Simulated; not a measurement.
# SnSSe/SnSSe (1T multilayer): a band-gap study from PBE to G0W0 at the band limit

Aim: a best estimate of the quasiparticle gap of SnSSe/SnSSe (1T multilayer), with each correction and its cost laid out.

Calculated with an electronic-structure code; density functionals, hybrids, G0W0, plane waves, PAW.

## (1) Set-up

The cell holds 6 atoms: 2 Sn, 2 S and 2 Se. Cell: a = 3.785 Å, b = 3.785 Å, c = 45.300 Å, α = 90.0°, β = 90.0°, γ = 120.0°. Regions: layer 1 (SnSSe), 3 atoms (1 Sn, 1 S and 1 Se); layer 2 (SnSSe), 3 atoms (1 Sn, 1 S and 1 Se). Vacuum lies along c.

The start is a generated structure, not a measured one. At the settings of the band run the largest force is still 0.10 eV/Å. The Coulomb interaction is cut off across the vacuum.

## (2) Relaxing the structure

A relaxation at this level of theory: leftover forces would pass straight into the levels.

This step: DFT, PBE-D3(BJ), plane waves, PAW; PAW set soft_1.

Contents of input.yaml:

```yaml
crystal:
  lattice:
    - [3.785, 0.0, 0.0]
    - [-1.8925, 3.2779061533, 0.0]
    - [0.0, 0.0, 45.3]
  atoms:
    - { symbol: Sn, position: [0.0, 0.0, 0.4332229581] }
    - { symbol: S, position: [0.3333333333, 0.6666666667, 0.4663355408] }
    - { symbol: Se, position: [0.6666666667, 0.3333333333, 0.4001103752] }
    - { symbol: Sn, position: [0.0, 0.0, 0.5667770419] }
    - { symbol: S, position: [0.3333333333, 0.6666666667, 0.5998896248] }
    - { symbol: Se, position: [0.6666666667, 0.3333333333, 0.5336644592] }
  periodic: [true, true, false]
kpoints:
  mp_grid: { grid: [6, 6, 1] }
hamiltonian:
  xc: pbe
  dispersion: d3bj
  pseudopotentials: { kind: paw, paw: { folder: soft_1 } }
scf:
  occupations: { method: fermi_dirac, width: 0.02 }
relax:
  f_tol: 0.01
  max_steps: 100
  cell: {}
```

Started as:

```sh
dft run input.yaml --threads 4 --pin off --max-ram 17510MiB --backend cpu --events-out ev --progress --plain --runs-dir out
```

Numbers of over 12 decimals in the logs are rounded to 6 here.

The program printed:

```text
Engine: dft, aarch64-unknown-linux-gnu
Pseudopotentials: kind: paw
Pseudopotential: Sn, paw, valence charge 14, recommended cutoff 420 eV (normal), soft_1/Sn.paw
Pseudopotential: S, paw, valence charge 6, recommended cutoff 420 eV (normal), soft_1/S.paw
Pseudopotential: Se, paw, valence charge 16, recommended cutoff 420 eV (normal), soft_1/Se.paw
Functional definition: PBE
  parameter kappa = 0.804
  parameter beta = 0.066725
  exchange = pbe_x(kappa = kappa, mu = beta*pi^2/3)
  correlation = pbe_c(beta = beta)
Crystal: 6 atoms, lattice volume = 562.031 Å³
Basis set: ecut = 420 eV, 10987 PW (Γ), exchange–correlation on 54×54×640 points (8 copies of the dense FFT grid, shifted against one another)
Bands: 44, of which v1, the nominal top of the filled ones, is band 36 counted from 1 (35 counted from 0)
Symmetry: 6 space group operations
Space group: P3m1 (ITA 156), of the structure as read, at distance tolerance 8.3e-5 Å
k-points: 7 of 36 (time reversal used)
Non-local potential: Sn, projectors of the file, l = 0: 2, l = 1: 2, l = 2: 2, l = 3: 1
Non-local potential: S, projectors of the file, l = 0: 2, l = 1: 2, l = 2: 1
Non-local potential: Se, projectors of the file, l = 0: 2, l = 1: 2, l = 2: 3, l = 3: 1
PAW form: soft (Blöchl's): semilocal exchange-correlation on the pseudo side does not see the compensation charge
PAW one-centre angular grid: Sn, 590 points (default); XC on 64 Gauss nodes
PAW one-centre angular grid: S, 110 points (default); XC on 64 Gauss nodes
PAW one-centre angular grid: Se, 590 points (default); XC on 64 Gauss nodes
Initial density: superposition of atomic densities (neutral atoms: chi_scale 0, normalization atom)
Initial wavefunctions: pseudopotential atomic-orbital guess
Functional: x = pbe(κ = 0.804, μ = 0.219515), c = pbe(β = 0.066725)
SCF iter   1: F=—  HF=-24795.373916 eV  |F-HF|=—  |Δ(HF+E_count)|=         —  Δρ=1.86e-2  dr2=3.69e0  ethr=3.10e-3  ⟨swp⟩=16.4  Hψ=2006  notcnv=0
preconditioner: auto → Resta (q_TF=auto, 1.937 Å⁻¹)  ε∞=1.5  [insulator: Δε(μ)=1.504 eV  Ē_g=15.428 eV  σ=0.020 eV  W_gap=1.00  n_scr=56 (ndim 8)  ℏωp=11.3 eV  f_vac=0.719  D(μ)=0.00/eV (n_scr^D=0)  ε∞_Penn≈1.5  vacuum switching on, ρ_ref=1.7e-2 e/Å³]
SCF iter   2: F=—  HF=-24795.419895 eV  |F-HF|=—  |Δ(HF+E_count)|=   4.60e-2  Δρ=1.58e-2  dr2=4.87e1  ethr=3.10e-3  ⟨swp⟩=5.3  Hψ=709  notcnv=0  defer=17  recentre
preconditioner: auto → LDOS  [insulator: Δε(μ)=0.077 eV  Ē_g=9.284 eV  σ=0.020 eV  W_gap=0.68  n_scr=56 (ndim 8)  ℏωp=8.9 eV  f_vac=0.721  D(μ)=9.08/eV (n_scr^D=24)  ε∞_Penn≈1.9  β→1.0]
SCF iter   3: F=—  HF=-24794.845616 eV  |F-HF|=—  |Δ(HF+E_count)|=   5.74e-1  Δρ=1.23e-2  dr2=1.53e0  ethr=3.10e-3  ⟨swp⟩=4.1  Hψ=550  notcnv=0  defer=18
[...]
relax step   7: F+E_penalty+E_count = -24794.62787077 eV  Δ(F+E_penalty+E_count) = +1.733e-4 eV  max|allowed force component| = 6.425e-3 eV/Å  Δτ_max = 0.0000 Å  P = -0.029 N/m  Ω = 552.807 Å³  fix = [c, alpha, beta]  reactions: c -0.000 N/m  stress off target by 2.90e-2 N/m on what of the cell is left free  SCF on the basis re-selected at this cell (its energy is not comparable with the rows above)  (9 SCF iters)
basis re-selected at this cell: Δ(F+E_penalty+E_count) = +1.733e-4 eV, ΔP = -0.001 N/m vs the last step (what re-selecting the basis moved, of the pressure what is left beyond the Pulay correction that the steps carried, after the strain that the cell walked since its last selection, with what the two solves' SCF thresholds leave and, on support functions, any second-order correction that the steps lacked; it is no m [...]
SCF converged after 9 iterations
Free energy (F): -24794.627871 eV
Harris-Foulkes:  -24794.627871 eV  (|F-HF|=4.62e-10)
Internal energy: -24794.627871 eV  (E = F + TS)
E sigma→0 (E₀):  -24794.627871 eV
Fermi energy:    -5.711594 eV
--- Per-component energies (eV) ---
  E_band       = -1960.809928
  E_kinetic    = 768.238025
  E_local      = -302253.373772  (includes V_loc(G=0)·N_el)
  E_nonlocal   = -349.526720
  E_hartree    = 150713.537617
  E_xc         = -597.539392
  E_vxc        = -504.085647  (∫ρ·V_xc dr)
  E_paw        = -14220.597203  (= ΣΔE_a)
  E_vpaw       = -1049.136674  (= ΣTr[D̂ρ^β])
  E_aug_tail   = -0.000167  (compensation charges beyond the density's cutoff)
  E_ewald      = 141146.385624
  E_disp       = -1.751883  (pairwise vdW)
  E_smearing   = -0.000000  (= −TS)
  E_closure    = -0.000000  (closes the sum)
  Σ components = -24794.627871   (vs F -24794.627871, Δ=0.00e0)
--- Forces (eV/Å), atoms counted from 1 ---
  atom   1  Sn    -0.00000000     0.00000000     0.00642547
  atom   2  S     -0.00000000    -0.00000000    -0.00570147
  atom   3  Se     0.00000000     0.00000000     0.00082503
  atom   4  Sn     0.00000000     0.00000000     0.00479420
  atom   5  S     -0.00000000    -0.00000000    -0.00596687
  atom   6  Se     0.00000000     0.00000000    -0.00037614
  max |Σ_I F_I| component: 2.27e-7 eV/Å
--- 2D stress c σ (N/m, compression-positive) ---
       -0.028963       0.000000      -0.000000
        0.000000      -0.028963      -0.000000
       -0.000000      -0.000000      -0.000000
  P = ½ c Tr σ = -0.0290 N/m
--- Relaxed structure (6 steps of the walk, 5 accepted, 1 SCFs on fresh bases) ---
  F+E_penalty+E_count = -24794.62787077 eV   max|allowed force component| = 6.425e-3 eV/Å   (the final SCF, on the basis selected at the relaxed cell)
  cell:  # Å, volume = 552.8071 Å³
    - [3.753811, -1.1542323327308438e-18, 0]
    - [-1.876905, 3.250896, 0]
    - [0, 0, 45.3]
  atoms:
    - { symbol: Sn, position: [3.668207680284656e-18, 0, 0.435984] }
    - { symbol: S, position: [0.333333, 0.666667, 0.468213] }
    - { symbol: Se, position: [0.666667, 0.333333, 0.400328] }
    - { symbol: Sn, position: [-6.512050547716631e-19, 0, 0.566287] }
    - { symbol: S, position: [0.333333, 0.666667, 0.598519] }
    - { symbol: Se, position: [0.666667, 0.333333, 0.530670] }
```

Elapsed: 38 s, on 4 threads of Arm Neoverse V1, shared host; peak memory 0.95 GiB.

The steps of the relaxation:

| step | energy less that of the first step (eV) | largest force component (eV/Å) | volume (Å³) |
| --- | --- | --- | --- |
| 1 | 0.0000 | 1.3572 | 562.03 |
| 2 | 0.1289 | 1.7292 | 550.83 |
| 3 | -0.1312 | 0.0832 | 556.95 |
| 4 | -0.1328 | 0.1175 | 551.89 |
| 5 | -0.1334 | 0.1248 | 553.95 |
| 6 | -0.1358 | 0.0066 | 552.81 |
| 7* | -0.1356 | 0.0064 | 552.81 |

Relaxation steps marked * repeat the geometry before them on a plane-wave basis chosen anew for their cell, so energy and pressure can jump there. Relaxation step 2 was tried and not accepted.

Forces are held to the 6 operations that the run works with; a distortion that breaks them can't arise in this run.

| cell as run | before | after | change |
| --- | --- | --- | --- |
| a (Å) | 3.785 | 3.754 | -0.8 % |
| b (Å) | 3.785 | 3.754 | -0.8 % |

The atoms that moved most (Å, along periodic axes as changes of fractional coordinates times the final cell, across vacuum about the mean position):

| atom | dx | dy | dz | length |
| --- | --- | --- | --- | --- |
| Se6 | 0.000 | 0.000 | -0.136 | 0.136 |
| Sn1 | 0.000 | 0.000 | 0.125 | 0.125 |
| S2 | 0.000 | 0.000 | 0.085 | 0.085 |
| S5 | 0.000 | 0.000 | -0.062 | 0.062 |
| Sn4 | 0.000 | 0.000 | -0.022 | 0.022 |
| Se3 | 0.000 | 0.000 | 0.010 | 0.010 |

Final coordinates:

```cif
data_structure
_symmetry_space_group_name_H-M 'P 1'
_symmetry_Int_Tables_number 1
_cell_length_a 3.7538
_cell_length_b 3.7538
_cell_length_c 45.3000
_cell_angle_alpha 90.000
_cell_angle_beta 90.000
_cell_angle_gamma 120.000
_cell_volume 552.81
loop_
_atom_site_label
_atom_site_type_symbol
_atom_site_fract_x
_atom_site_fract_y
_atom_site_fract_z
_atom_site_occupancy
Sn1 Sn 0.00000 0.00000 0.43598 1
S2 S 0.33333 0.66667 0.46821 1
Se3 Se 0.66667 0.33333 0.40033 1
Sn4 Sn 0.00000 0.00000 0.56629 1
S5 S 0.33333 0.66667 0.59852 1
Se6 Se 0.66667 0.33333 0.53067 1
```

## (3) PBE bands

Levels along a band path, at the cheap level, show where the edges lie and whether the meshes to come will hold them.

This step: DFT, PBE, plane waves, PAW; PAW set soft_1.

The cell differs from the one that the last finished run ended in (c 45.300 → 41.200 Å).

Contents of input.yaml:

```yaml
crystal:
  lattice:
    - [3.7538107982, 0.0, 0.0]
    - [-1.8769053991, 3.2508955122, 0.0]
    - [0.0, 0.0, 41.2]
  atoms:
    - { symbol: Sn, position: [0.0, 0.0, 0.4302469674] }
    - { symbol: S, position: [0.3333333333, 0.6666666667, 0.4656831609] }
    - { symbol: Se, position: [0.6666666667, 0.3333333333, 0.391043092] }
    - { symbol: Sn, position: [0.0, 0.0, 0.5735173922] }
    - { symbol: S, position: [0.3333333333, 0.6666666667, 0.608956908] }
    - { symbol: Se, position: [0.6666666667, 0.3333333333, 0.5343560143] }
  periodic: [true, true, false]
kpoints:
  mp_grid: { grid: [6, 6, 1] }
  band_path:
    path:
      - [0, 0, 0]
      - [0.5, 0, 0]
      - [0.3333333333333, 0.3333333333333, 0]
      - [0, 0, 0]
    npoints: 10
hamiltonian:
  xc: pbe
  pseudopotentials: { kind: paw, paw: { folder: soft_1 } }
scf:
  occupations: { method: fermi_dirac, width: 0.02 }
  n_extra_bands: 6
output:
  eigenvalues: true
  forces: true
  stress: true
  write_density: true
  write_potential: true
  elf: true
  volumetric_format: npy
```

The program printed:

```text
[...]
Crystal: 6 atoms, lattice volume = 502.774 Å³
Basis set: ecut = 420 eV, 9893 PW (Γ), exchange–correlation on 54×54×576 points (8 copies of the dense FFT grid, shifted against one another)
Bands: 42, of which v1, the nominal top of the filled ones, is band 36 counted from 1 (35 counted from 0)
Symmetry: 6 space group operations
[...]
k-points: 7 of 36 (time reversal used)
[...]
SCF iter   1: F=—  HF=-24793.673367 eV  |F-HF|=—  |Δ(HF+E_count)|=         —  Δρ=1.91e-2  dr2=2.99e0  ethr=3.10e-3  ⟨swp⟩=17.9  Hψ=1951  notcnv=0
[...]
SCF iter  13: F=-24792.875986 eV  HF=-24792.875986 eV  |F-HF|=1.92e-8  |Δ(HF+E_count)|=   1.70e-7  Δρ=2.18e-6  dr2=4.42e-8  ethr=1.39e-10  ⟨swp⟩=26.1  Hψ=3333  notcnv=0
SCF 1 converged in 13 iterations: F = -24792.875986 eV  dr2 = 4.42e-8
[...]
NSCF: frozen V_eff on 31 k-points
SCF converged after 13 iterations
Free energy (F): -24792.875986 eV
[...]
Internal energy: -24792.875986 eV  (E = F + TS)
E sigma→0 (E₀):  -24792.875986 eV
Fermi energy:    -5.711692 eV
[...]
--- Forces (eV/Å), atoms counted from 1 ---
  atom   1  Sn    -0.00000000    -0.00000000    -0.06157628
  atom   2  S      0.00000000     0.00000000    -0.02361267
  atom   3  Se    -0.00000000    -0.00000000    -0.09621806
  atom   4  Sn     0.00000000    -0.00000000     0.07094405
  atom   5  S      0.00000000     0.00000000     0.08072700
  atom   6  Se     0.00000000    -0.00000000     0.02972924
  max |Σ_I F_I| component: 6.72e-6 eV/Å
--- 2D stress c σ (N/m, compression-positive) ---
        2.382541       0.000000       0.000000
        0.000000       2.382541       0.000000
        0.000000       0.000000       0.000000
  P = ½ c Tr σ = 2.3825 N/m
--- Band table (eV; the first three rows and the last of 7) ---
  k-point 0: bands = [... 32 lower, -6.2835, -6.2835, -6.1163, -6.1163, -4.6999, -3.9077, -2.9820, -2.7161, ... 2 higher]
  k-point 1: bands = [... 32 lower, -7.3092, -6.5491, -6.3871, -6.1636, -4.0117, -3.6982, -2.2188, -1.8500 (-1.8500°), ... 2 higher]
  k-point 2: bands = [... 32 lower, -7.2343, -6.7281, -6.6599, -6.3711, -4.8778, -4.4979, -1.9829, -1.6683, ... 2 higher]
  k-point 6: bands = [... 32 lower, -7.5737, -7.4116, -6.8465, -6.7221, -4.5350, -3.8688, -1.1267, -1.0187, ... 2 higher]
  ° read free of the cell's end (the report's vacuum.weakly_bound_levels)
```

Run time: 17 s. Hardware: 4 threads; peak memory 1 GiB.

This step gave:

| Property | Result |
| --- | --- |
| filled bands | 36 |
| gap | 0.8119 eV |
| valence top at | k = (0.050, 0.000, 0.000) |
| conduction bottom at | M |
| least direct gap | 1.180 eV |
| cell height | 41.2 Å |
| thickness between outer atoms | 8.978 Å |
| ionisation potential (top face) | 6.382 eV |
| electron affinity (top face) | 5.570 eV |

The gap is indirect, with the least direct gap 0.37 eV higher.

Electronic bands along the path, in eV, zero at the top of the highest nominally filled band:

| point | band 33 | band 34 | band 35 | band 36 | band 37 | band 38 | band 39 | band 40 |
| --- | --- | --- | --- | --- | --- | --- | --- | --- |
| Γ | -0.17 | -0.17 | 0.00 | 0.00 | 1.42 | 2.21 | 3.13 | 3.40 |
| halfway | -1.26 | -0.48 | -0.41 | -0.14 | 1.69 | 2.13 | 4.07 | 4.50 |
| M | -1.13 | -0.78 | -0.68 | -0.37 | 0.81 | 1.12 | 4.00 | 4.30 |
| halfway | -1.29 | -1.18 | -0.80 | -0.58 | 1.54 | 1.77 | 4.89 | 5.10 |
| K | -1.46 | -1.30 | -0.73 | -0.61 | 1.58 | 2.25 | 4.99 | 5.10 |
| halfway | -1.24 | -1.12 | -0.64 | -0.28 | 2.11 | 2.31 | 4.74 | 4.93 |
| Γ | -0.17 | -0.17 | 0.00 | 0.00 | 1.42 | 2.21 | 3.13 | 3.40 |

Valence density in the ca plane at fractional y = 0.000, with atoms of Sn within 0.2 Å of it. It is the smooth field of the valence electrons, not physical close to the nuclei.

Ten steps, logarithmic in the rise over the least value, from '0' (0 e/Å³) to '9' (12 e/Å³), each cell a mean:
```
00000000000000001368985210000000125898631000
00000000000000011246763211000001123566421100
00000000000000122223332221100011222333222110
00000000000001222222122222100112222212222210
00000000000001233221112222110122322111222211
00000000000001222221112222110122322111222211
00000000000001122222222221100112222222222210
00000000000000112234543211000011123454321100
00000000000000011257874210000001124787521000
00000000000000001369995210000000125899631000
```
Columns run along c (16.0 Å, from fractional 0.25 to 0.64 of the cell), rows up along a (3.8 Å). Atoms in or near the plane, at fractional coordinates: Sn at (0.43, 0.00), Sn at (0.57, 0.00).

Electrostatic potential energy in the ca plane at fractional y = 0.000, with atoms of Sn within 0.2 Å of it. With pseudopotentials it is smooth inside the atoms' cores, unlike the true potential.

Values in eV, 6 rows by 16 columns, each cell a mean:
```
  0   0   0   0  -1  -2 -20 -19 -16  -2  -1  -3 -22 -20 -13  -1
  0   0   0   0  -1  -4  -9 -19  -7  -2  -1  -4 -10 -18  -6  -1
  0   0   0   0  -1  -7  -6  -5  -6  -4  -2  -7  -5  -4  -6  -3
  0   0   0   0  -1  -6  -6  -6  -6  -3  -2  -6  -6  -6  -5  -2
  0   0   0   0  -1  -3 -12 -27  -9  -2  -1  -3 -14 -26  -7  -1
  0   0   0   0  -1  -2 -21 -10 -18  -2  -1  -3 -22 -12 -15  -1
```
Columns run along c (16.0 Å, from fractional 0.25 to 0.64 of the cell; values clipped at the 3rd and 97th percentile), rows up along a (3.8 Å). Atoms in or near the plane, at fractional coordinates: Sn at (0.43, 0.00), Sn at (0.57, 0.00).

## (4) PBE+SOC

Spin-orbit coupling can split or shift the edges; a non-collinear run measures by how much.

This step: DFT, PBE with spin-orbit coupling, plane waves, PAW; PAW set soft_1.

Edit input.yaml of step 3 so:

```diff
@@ -17,13 +17,16 @@
     path:
-      - [0, 0, 0]
-      - [0.5, 0, 0]
-      - [0.3333333333333, 0.3333333333333, 0]
-      - [0, 0, 0]
-    npoints: 10
+      - [0.0, 0.0, 0.0]
+      - [0.5, 0.0, 0.0]
+      - [0.3333333333, 0.3333333333, 0.0]
+      - [0.05, 0.0, 0.0]
+    npoints: 1
 hamiltonian:
   xc: pbe
-  pseudopotentials: { kind: paw, paw: { folder: soft_1 } }
+  pseudopotentials: { kind: paw_fr, paw: { folder: soft_1 } }
 scf:
   occupations: { method: fermi_dirac, width: 0.02 }
-  n_extra_bands: 6
+  n_extra_bands: 12
+magnetization:
+  noncollinear: true
+  spin_orbit: true
 output:
@@ -32,5 +35 @@
   stress: true
-  write_density: true
-  write_potential: true
-  elf: true
-  volumetric_format: npy
```

The program printed:

```text
[...]
non-collinear run that drives no moment, with spin-orbit: no starting moment large enough to seed its density (crystal.atoms[].spin), no starting occupations that ask for one, no magnetisation constraint and no magnetic field, so the semilocal B_xc is pinned to zero
Crystal: 6 atoms, lattice volume = 502.774 Å³
[...]
k-point 1: bands = [... 68 lower, -6.3744, -6.3679, -6.1510, -6.1329, -4.0323, -3.9869, -3.7185, -3.6665, ... 8 higher]
  k-point 2: bands = [... 68 lower, -6.6503, -6.6416, -6.3539, -6.3519, -4.8888, -4.8552, -4.5075, -4.4751, ... 8 higher]
  k-point 6: bands = [... 68 lower, -6.9155, -6.7981, -6.7190, -6.6981, -4.5640, -4.4967, -3.9008, -3.8246, ... 8 higher]
  ° read free of the cell's end (the report's vacuum.weakly_bound_levels)
[key lines of the parts left out:]
SCF converged after 11 iterations
Magnetization: |M| = 0.0000 μB,  M = (+0.0000, +0.0000, +0.0000) μB
Free energy (F): -24797.493342 eV
Fermi energy:    -5.645678 eV
P = ½ c Tr σ = 2.3827 N/m
```

Elapsed: 62 s, on 4 threads; peak memory 3.1 GiB; 4.1 min of CPU time.

This step gave:

```yaml
gap: 0.6787 eV
valence_top_at: Γ
conduction_bottom_at: M
least_direct_gap: 1.179 eV
ionisation_potential_top_face: 6.245 eV
electron_affinity_top_face: 5.566 eV
```

The gap stands −0.13 eV against PBE.

## (5) HSE06

HSE06 mixes in a quarter of exact exchange at short range. Exchange couples all pairs of k points, which makes a full band path dear, so levels are read on the mesh and at chosen points.

This step: DFT, HSE06, plane waves, PAW; PAW set soft_1.

Edit input.yaml of step 4 so:

```diff
@@ -23,13 +23,8 @@
 hamiltonian:
-  xc: pbe
-  pseudopotentials: { kind: paw_fr, paw: { folder: soft_1 } }
+  xc: hse06
+  pseudopotentials: { kind: paw, paw: { folder: soft_1 } }
 scf:
-  occupations: { method: fermi_dirac, width: 0.02 }
-  n_extra_bands: 12
-magnetization:
-  noncollinear: true
-  spin_orbit: true
+  occupations: { method: fixed }
+  n_extra_bands: 6
 output:
   eigenvalues: true
-  forces: true
-  stress: true
```

The program printed:

```text
[...]
davidson cushion auto → on  (no smearing: the cushion is to keep the highest requested band from converging to the state above it; pin scf.eigensolver.cushion to override)
Crystal: 6 atoms, lattice volume = 502.774 Å³
Basis set: ecut = 420 eV, 9893 PW (Γ)
Bands: 42, of which v1, the nominal top of the filled ones, is band 36 counted from 1 (35 counted from 0)
Symmetry: 6 space group operations
[...]
k-points: 7 of 36 (time reversal used)
[...]
k-point 0: bands = [... 32 lower, -6.8661, -6.8661, -6.6542, -6.6542, -4.4805, -3.6553, -2.7218, -2.4102, ... 2 higher]
  k-point 1: bands = [... 32 lower, -7.9774, -7.1789, -6.9741, -6.7078, -3.7753, -3.4131, -1.9131, -1.4943, ... 2 higher]
  k-point 2: bands = [... 32 lower, -7.9464, -7.3680, -7.2723, -6.9404, -4.7232, -4.2948, -1.6607, -1.3171, ... 2 higher]
  k-point 6: bands = [... 32 lower, -8.3120, -8.1002, -7.5150, -7.3432, -4.3334, -3.5823, -0.7622, -0.6123, ... 2 higher]
  the weakly bound empty levels are not read free of the cell's end (exact_exchange)
[key lines of the parts left out:]
Free energy (F): -24805.190028 eV
Fermi energy:    -6.654213 eV
```

It took 4.8 min on 4 threads; peak memory 9.1 GiB; 18 min of CPU time.

Numbers from this step:

```yaml
gap: 1.470 eV
valence_top_at: k = (0.050, 0.000, 0.000)
conduction_bottom_at: M
least_direct_gap: 1.884 eV
ionisation_potential_top_face: 6.940 eV
electron_affinity_top_face: 5.470 eV
```

The gap stands +0.66 eV against PBE.

(Part 1 of 2 ends here.)

[Paths, hosts, dates, memory and timing lines, banners, echoed tables and standing remarks are left out of the program output.]

[Logs are printed without paths, hosts, clocks, repeated set-up lines and the standing remarks that a program may print on its own settings, such as how far it seeks lower states.]

[Runs of the session that timed out or met a known fault of the program may be left out.]

[Cells called generated may have been cut or substituted from an entry of the Crystallography Open Database or the Materials Project.]

[Hosts, paths, dates, database ids (printed as entryN), source tags and the programs' standing remarks are cut or masked in the printed files.]
